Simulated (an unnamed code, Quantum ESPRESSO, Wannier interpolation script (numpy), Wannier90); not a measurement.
# Do two codes agree on the Hall response of 1T MoClI monolayer?, part 2 of 3

Aim: run one cell of 1T MoClI monolayer through two programs and see how far the Hall conductivities agree.

unnamed code, and Quantum ESPRESSO with Wannier90; PBE with U = 1 eV on Mo, plane waves, spinors with spin–orbit coupling; Wannier interpolation.

So far. Step 4 (The state with spin–orbit coupling, the unnamed code): The run ends ferromagnetic, in the typed pattern. Step 5 (Topological invariants): A finite Chern number means a quantised Hall conductance where the Fermi energy lies in the gap. But these bands overlap the next ones in energy by 0.87 eV, so the system conducts: the index belongs to the lowest 28 bands, and no quantised response follows.

## Step 7: Interpolation on dense meshes

Level of this step: Wannier interpolation of PBE+U plane-wave DFT on spinors with spin-orbit coupling, norm-conserving fully relativistic potentials; rigid bands, intrinsic parts; majority spin along the axis (Wannier interpolation script (numpy)).

Now the model is summed over the zone. Several meshes show the convergence; the finer ones use the symmetry of the state to skip equivalent points.

A script picks the subspace from the projections, lowers the spread by a short descent, and takes spin and orbital operators from the orthonormalised projections. Pairs of states closer than 0.02 eV are damped in the spin and orbital sums (the key broadening serves the optics alone). Meshes are rounded to multiples of the Wannier mesh, and the results are averaged over the point group, which imposes its zeros and equalities. The tops of the windows are set anew from the energies on the Wannier mesh. The cell holds 16.1 Å along the normal, vacuum included. Logs give S/cm of that cell; tables and results give the sheet's conductance, and components with a current or field along the normal have no meaning. The axis is that of the majority spin, which the programs print as a positive magnetization.

File berry.in:

```
seed = w
model = projections
fermi_energy = 1.23078
temperature = 300
threads = 4
electrons = 20
moments = -0.000 0.000 1.391  -0.000 -0.000 0.060  -0.000 -0.000 0.016
meshes = 48 48 1  104 104 1  160 160 1
reduce_mesh = true
outer_window = -16.18 10.91
frozen_window = -16.18 3.42
subspace_iterations = 15
spread_steps = 150
start = atomic
broadening = 0.1
plane = -0.5 -0.5 -0.0  1 0 0  0 1 0
plane_points = 61
node_window = 0.2
node_mesh = 14
tight_binding_limit = true
bands_file = bands.tsv
path = 0 0 0  0.5 -0 -0  0.33333333 0.33333333 -0  0 0 0
check_window = 1.5
```

Launch:

```console
$ python berry.py berry.in
```

Output:

```text
Wannier interpolation of Berry-phase quantities

 bands 62, functions 28, k-points 16 (4 4 1), neighbours 8
 states in the outer window: 50 to 53; frozen: 25 to 27
 subspace: Omega_I = 36.0861 A^2 after 15 iterations; least singular value of the projections 3.59e-01; spread descent 150 steps; share on the trial orbitals 0.9762
 total spread 42.2321 A^2
   n      centre (A)                     spread (A^2)
   1    0.0000    0.0000    9.0148     3.1585
   2    0.0000   -0.0011    8.9463     3.0578
   3    0.0005   -0.0043    8.0851     1.4970
   4    0.0001   -0.0381    8.0825     1.7610
   5   -0.0002    0.0198    8.1175     1.5141
   6    0.0003    0.0223    8.1187     1.5882
[...]
sums are averaged over 6 operations of the point group (3 with time reversal)
 Fermi level of the model for 20 electrons at 300 K: 1.2372 eV (+6 meV from the typed one)

 bands on the path within 1.5 eV of the Fermi level: miss against the run's own, r.m.s. 19.5 meV, largest 77 meV (602 levels)
 model ready after 3 s

 anomalous Hall conductivity at the Fermi level (S/cm)
   mesh            T = 0: yz          zx          xy    |  T: yz          zx          xy       seconds   points summed
   48   48    1          0.0         0.0       -92.3  |         0.0         0.0       -88.4       1.0      2304
  104  104    1          0.0         0.0       -78.8  |         0.0         0.0       -90.5       0.9      2016
  160  160    1          0.0         0.0       -91.7  |         0.0         0.0       -90.8       1.9      4592
 mesh 48 48 1: spin Hall z:xy x:yz y:zx     -42.2      -1.8      -3.5; orbital      83.5     -73.0     -80.8; Nernst   0.000   0.000  -0.238
 mesh 104 104 1: spin Hall z:xy x:yz y:zx     -43.1      -1.8      -3.5; orbital      85.6     -73.0     -79.8; Nernst   0.000   0.000  -0.214
 mesh 160 160 1: spin Hall z:xy x:yz y:zx     -43.3      -1.8      -3.5; orbital      86.0     -73.0     -80.3; Nernst   0.000   0.000  -0.214
 without the off-diagonal position elements, mesh 104 104 1, at T:         0.0         0.0       -91.2
 largest part removed by the averaging on the shifted mesh 48 48 1 (noise of model and mesh): ahc 0, shc 1, ohc 8

 at the Fermi level, T = 300 K: states below 20.000, density of states 0.936 /eV a cell
 anomalous Nernst conductivity yz zx xy (A/(m K)):     0.000     0.000    -0.214
 plasma energies xx yy zz (eV):    1.540    1.540    0.000
 spin moment of the model (muB):    0.000    0.000    1.998
 orbital moment about the atoms (muB):   0.0000   0.0000   0.0660
 spin Hall conductivity ((hbar/e) S/cm); rows current, columns field
   x         1.2        0.0        0.0
             0.0       -1.2       -1.8
             0.0        3.5        0.0
   y         0.0       -1.2        1.8
            -1.2        0.0        0.0
            -3.5        0.0        0.0
   z         0.0      -43.3        0.0
            43.3        0.0        0.0
             0.0        0.0        0.0
 orbital (atom-centred) Hall conductivity ((hbar/e) S/cm); rows current, columns field
   x        84.9        0.0        0.0
             0.0      -84.9      -73.0
             0.0       80.3        0.0
   y         0.0      -84.9       73.0
           -84.9        0.0        0.0
           -80.3        0.0        0.0
   z         0.0       86.0        0.0
           -86.0        0.0        0.0
             0.0        0.0        0.0
 Berry curvature dipole D_ab:   0.0000   0.0001   0.0000  -0.0001   0.0000   0.0000   0.0000   0.0000   0.0000

[...]
curvature map on 61 x 61 points: largest |Omega| x y z (A^2)        1.2        1.3      118.0

 touching points of neighbouring bands within 0.2 eV: 0 found (0 s; the search isn't exhaustive)
    k (fractional)              lower band  E-EF (eV)  Chern number

 done after 9 s
```

The job ended after 9.4 s (4 threads of Arm Neoverse V1, shared host; peak memory 0.14 GiB).

The model follows the run's bands within 1.5 eV of the Fermi energy to 20 meV r.m.s. and 77 meV at worst, inside the 50 and 400 meV that were set as limits.

On the meshes from coarse to fine the Hall conductance at 300 K reads -0.368, -0.377 and -0.378 e²/h. The last step changes it by under 1 %, so at the Fermi energy the sum has settled for this model.

On the meshes from coarse to fine the spin Hall component z:xy at 300 K reads -0.176, -0.179 and -0.180 (hbar/e) e²/h. The last step changes it by under 1 %, so at the Fermi energy the sum has settled for this model.

T = 300 K, mesh [160, 160, 1]. Table of anomalous Hall conductivity, xy by shift of the Fermi energy, zero at the neutral filling:

```csv
shift of the Fermi energy (eV),"anomalous Hall conductivity, xy (e²/h)"
-1.50,0.182
-1.35,0.576
-1.20,0.132
-1.05,0.153
-0.95,0.007
-0.80,-0.003
-0.65,-0.008
-0.50,-0.019
-0.35,-0.279
-0.20,-0.133
-0.05,-0.445
0.00,-0.378
0.05,-0.324
0.20,-0.344
0.35,-0.505
0.50,-0.505
0.65,-1.10
0.80,-0.036
0.95,0.006
1.05,-0.741
1.20,0.013
1.35,-0.132
1.50,0.372
```

T = 300 K, mesh [160, 160, 1]. Table of spin Hall conductivity, z:xy by shift of the Fermi energy, zero at the neutral filling:

shift of the Fermi energy (eV), spin Hall conductivity, z:xy ((hbar/e) e²/h) and a bar from the least value:
```
    -1.50      -0.09 ####################
    -1.40      -0.21 ##################
    -1.35      -0.29 ################
    -1.25      -0.14 ###################
    -1.20      -0.09 ####################
    -1.10      -0.18 ##################
    -1.00      -0.02 ######################
    -0.95       0.00 ######################
    -0.85       0.00 ######################
    -0.75       0.00 ######################
    -0.70       0.00 ######################
    -0.60      -0.01 ######################
    -0.55      -0.01 ######################
    -0.45      -0.03 #####################
    -0.35      -0.14 ###################
    -0.30      -0.12 ###################
    -0.20      -0.07 #####################
    -0.10      -0.20 ##################
    -0.05      -0.21 ##################
     0.00      -0.18 ##################
     0.05      -0.16 ###################
     0.10      -0.15 ###################
     0.20      -0.17 ##################
     0.30      -0.22 #################
     0.35      -0.25 #################
     0.45      -0.28 ################
     0.55      -0.31 ###############
     0.60      -0.46 ############
     0.70      -0.62 #########
     0.75      -0.62 #########
     0.85      -1.02 
     0.95      -0.45 ############
     1.00      -0.09 ####################
     1.10       0.36 ##############################
     1.20       0.08 ########################
     1.25      -0.10 ####################
     1.35      -0.10 ####################
     1.40      -0.06 #####################
     1.50       0.00 ######################
```

## Step 8: The state with spin–orbit coupling, Quantum ESPRESSO

The second program starts from the same cell and the same pattern of moments (typed as fractions of the valence charge, somewhat larger).

Starting order: parallel moments, majority spin along (0.00, 0.00, 1.00).

File scf.in:

```
&control
  calculation = 'scf', prefix = 'w', outdir = './tmp', pseudo_dir = './pseudo'
/
&system
  ibrav = 0, nat = 3, ntyp = 3
  ecutwfc = 68
  occupations = 'smearing', smearing = 'fd', degauss = 0.003675
  nbnd = 39
  noncolin = .true., lspinorb = .true.
  starting_magnetization(1) = 0.214, angle1(1) = 0.0000, angle2(1) = 0.0000
/
&electrons
  conv_thr = 1e-09, mixing_beta = 0.4, mixing_mode = 'plain', electron_maxstep = 100
/
CELL_PARAMETERS angstrom
 3.81669847 0.00000000 -0.00000000
 -1.90834924 3.30535784 -0.00000000
 -0.00000000 -0.00000000 16.13000000
ATOMIC_SPECIES
 Mo 1.0 Mo.upf
 Cl 1.0 Cl.upf
 I 1.0 I.upf
ATOMIC_POSITIONS crystal
 Mo 0.00000000 0.00000000 0.50689743
 Cl 0.33333333 0.66666667 0.59064548
 I 0.66666667 0.33333333 0.40245709
K_POINTS automatic
 6 6 1 0 0 0
HUBBARD ortho-atomic
 U Mo-4d 1.0
```

Launch:

```console
$ OMP_NUM_THREADS=1 mpirun -n 4 pw.x -nk 4 -in scf.in > scf.out
```

Output:

```text
[excerpt: banner, timings and solver notes left out]
Program PWSCF v.7.5 starts
     bravais-lattice index     =            0
     lattice parameter (alat)  =       7.2125  a.u.
     unit-cell volume          =    1373.2111 (a.u.)^3
     number of atoms/cell      =            3
     number of atomic types    =            3
     number of electrons       =        28.00
     number of Kohn-Sham states=           39
[...]
Note: The following floating-point exceptions are signalling: IEEE_UNDERFLOW_FLAG
Note: The following floating-point exceptions are signalling: IEEE_UNDERFLOW_FLAG
Note: The following floating-point exceptions are signalling: IEEE_UNDERFLOW_FLAG
Note: The following floating-point exceptions are signalling: IEEE_UNDERFLOW_FLAG
Note: The following floating-point exceptions are signalling: IEEE_UNDERFLOW_FLAG
Note: The following floating-point exceptions are signalling: IEEE_UNDERFLOW_FLAG
[key lines of the parts left out:]
total magnetization       =     0.00    -0.00     2.00 Bohr mag/cell
!    total energy              =    -199.17306882 Ry
the Fermi energy is     1.2393 ev
convergence has been achieved in  17 iterations
```

This step gave:

- Fermi energy: 1.239 eV
- magnetization: 0, 0, 2 μB
- absolute magnetization: 2.07 μB

The run ends ferromagnetic, in the typed pattern.

## Step 9: Non-self-consistent run

This interface needs every point of a uniform mesh, without symmetry, and many empty states for the outer window.

File nscf.in:

```
&control
  calculation = 'nscf', prefix = 'w', outdir = './tmp', pseudo_dir = './pseudo', verbosity = 'low'
/
&system
  ibrav = 0, nat = 3, ntyp = 3
  ecutwfc = 68
  occupations = 'smearing', smearing = 'fd', degauss = 0.003675
  nbnd = 102
  noncolin = .true., lspinorb = .true.
  starting_magnetization(1) = 0.214, angle1(1) = 0.0000, angle2(1) = 0.0000
  nosym = .true., noinv = .true.
/
&electrons
  conv_thr = 1e-09, mixing_beta = 0.4, mixing_mode = 'plain', electron_maxstep = 100, diago_full_acc = .true.
/
CELL_PARAMETERS angstrom
 3.81669847 0.00000000 -0.00000000
 -1.90834924 3.30535784 -0.00000000
 -0.00000000 -0.00000000 16.13000000
ATOMIC_SPECIES
 Mo 1.0 Mo.upf
 Cl 1.0 Cl.upf
 I 1.0 I.upf
ATOMIC_POSITIONS crystal
 Mo 0.00000000 0.00000000 0.50689743
 Cl 0.33333333 0.66666667 0.59064548
 I 0.66666667 0.33333333 0.40245709
K_POINTS crystal
16
 0.0000000000 0.0000000000 0.0000000000 0.06250000
 0.0000000000 0.2500000000 0.0000000000 0.06250000
 0.0000000000 0.5000000000 0.0000000000 0.06250000
 ... (the rest of the uniform mesh)
HUBBARD ortho-atomic
 U Mo-4d 1.0
```

Launch:

```console
$ OMP_NUM_THREADS=1 mpirun -n 4 pw.x -nk 4 -in nscf.in > nscf.out
```

Output:

```text
[excerpt: banner, timings and solver notes left out]
[banner, memory and clock lines left out]
     bravais-lattice index     =            0
     lattice parameter (alat)  =       7.2125  a.u.
     unit-cell volume          =    1373.2111 (a.u.)^3
     number of atoms/cell      =            3
     number of atomic types    =            3
     number of electrons       =        28.00
     number of Kohn-Sham states=          102
     kinetic-energy cutoff     =      68.0000  Ry
     charge density cutoff     =     272.0000  Ry
[...]
11.6143  11.6702  11.8354  11.9089  12.2531  12.3178  12.4773  12.6353
    13.7240  13.8033  13.9534  14.0287  14.1276  14.2932  14.6046  14.7180
    15.0342  15.1315  15.3599  15.4820  15.5166  15.5913  15.7147  15.7949
    16.4001  16.5309  16.7015  16.8353  17.2485  17.3937  17.8391  17.9713
    17.9954  18.0770  18.4165  18.5792  18.8849  18.9684
     the Fermi energy is     1.4007 ev
     (compare with:     1.2393 eV, computed in scf)
     XML data file, pseudopotentials, collected wavefunctions
     Hubbard U routines
     Hubbard U routines
```

## Step 10: Overlaps, projections and spin matrices

Overlaps between neighbouring points give spreads and the position operator; the spin matrices serve the spin current.

File pw2wan.in:

```
&inputpp
  outdir = './tmp', prefix = 'w', seedname = 'w'
  write_mmn = .true., write_amn = .true., write_spn = .true., spn_formatted = .true.
/
```

Launch:

```console
$ OMP_NUM_THREADS=1 mpirun -n 4 pw2wannier90.x -in pw2wan.in > pw2wannier90.out
```

Output:

```text
[excerpt: banner, timings and solver notes left out]
[banner, memory and clock lines left out]
     Reading nscf_save data
     ./tmp/w.save/
     IMPORTANT: XC functional enforced from input :
     Exchange-correlation= PBE
                           (   1   4   3   4   0   0   0)
     Any further DFT definition will be discarded
     Please, verify this is what you really want
     Reading collected, re-writing distributed wavefunctions
      Spin CASE ( non-collinear )
  Wannier mode is: standalone
  -----------------
  *** Reading nnkp
  -----------------
[...]
0.000000    0.000000    2.142243  2  1  1    1.000000
[... cut ...]
  *** Compute  A projections
  Number of local k points =       16
  AMN calculated
  ---------------
  *** Compute  M
  ---------------
  Number of local k points =       16
  MMN calculated
  ------------------
  *** Compute  Spin
  ------------------
  Number of local k points =       16
  SPIN calculated
  *** Orbital terms are not computed
  *** SHC terms are not computed
  ----------------
  *** Write bands
  ----------------
  *** Plot info is not printed
  *** Parity info is not printed
  ------------
  *** Stop pp
  ------------
     Internal routines:
     Internal routines:
```

## Step 11: Wannier90

The subspace is chosen for smoothness across the zone with the frozen states kept; with no localisation steps the functions are the projections of the trial orbitals on that subspace.

File w.win:

```
num_wann = 28
num_bands = 94
exclude_bands = 1-8
dis_win_max = 18.09
dis_froz_max = 3.42
dis_num_iter = 40
dis_conv_tol = 1e-7
dis_mix_ratio = 0.8
num_iter = 0
conv_tol = 1e-6
conv_window = 4
num_print_cycles = 50
guiding_centres = true
spinors = true
spn_formatted = true
write_u_matrices = true
begin projections
f=0.000000,0.000000,0.506897:s;d
f=0.333333,0.666667,0.590645:s;p
f=0.666667,0.333333,0.402457:s;p
end projections
begin unit_cell_cart
ang
 3.81669847 0.00000000 -0.00000000
 -1.90834924 3.30535784 -0.00000000
 -0.00000000 -0.00000000 16.13000000
end unit_cell_cart
begin atoms_frac
Mo 0.00000000 0.00000000 0.50689743
Cl 0.33333333 0.66666667 0.59064548
I 0.66666667 0.33333333 0.40245709
end atoms_frac
mp_grid = 4 4 1
begin kpoints
 0.0000000000 0.0000000000 0.0000000000
 0.0000000000 0.2500000000 0.0000000000
 0.0000000000 0.5000000000 0.0000000000
 ... (the rest of the uniform mesh)
end kpoints
```

Launch:

```console
$ OMP_NUM_THREADS=1 mpirun -n 4 wannier90.x w > wannier90.out
```

Output:

```text
[excerpt: banners, tables of k-points and intermediate centres left out]
                                    SYSTEM
                                    ------
                              Lattice Vectors (Ang)
                    a_1     3.816698   0.000000  -0.000000
                    a_2    -1.908349   3.305358  -0.000000
                    a_3    -0.000000  -0.000000  16.130000
                   Unit Cell Volume:     203.48889  (Ang^3)
                        Reciprocal-Space Vectors (Ang^-1)
                    b_1     1.646236   0.950455   0.000000
[...]
 All done: wannier90 exiting
```

Wannier90's subspace iteration was stopped at its cap, which is common practice; the check of the interpolation is the first test of the model.

Numbers from this step:

```yaml
gauge_invariant_spread: 33.99 Å²
diagonal_spread: 0.09600 Å²
off_diagonal_spread: 10.99 Å²
total_spread: 45.08 Å²
```

Interpolated by postw90 (geninterp) along a path through the zone, the model misses the run's bands near the Fermi energy by 20 meV r.m.s. (75 meV at most).

(Continued in part 3 of 3.)

[Logs and program files are shortened in this print: banners, set-up blocks, solver, clock and traceback lines can be left out without a mark of their own.]

[Logs are printed without paths, hosts, clocks, repeated set-up lines and the standing remarks that a program may print on its own settings, such as how far it seeks lower states.]

[Hosts, paths, dates, database ids (printed as entryN), source tags and the programs' standing remarks are cut or masked in the printed files.]

[Where a cell is said to come from a database of computed structures, the database is the Materials Project.]

[Lattice constants of own cells that a recipe calls measured were typed without a cited source.]
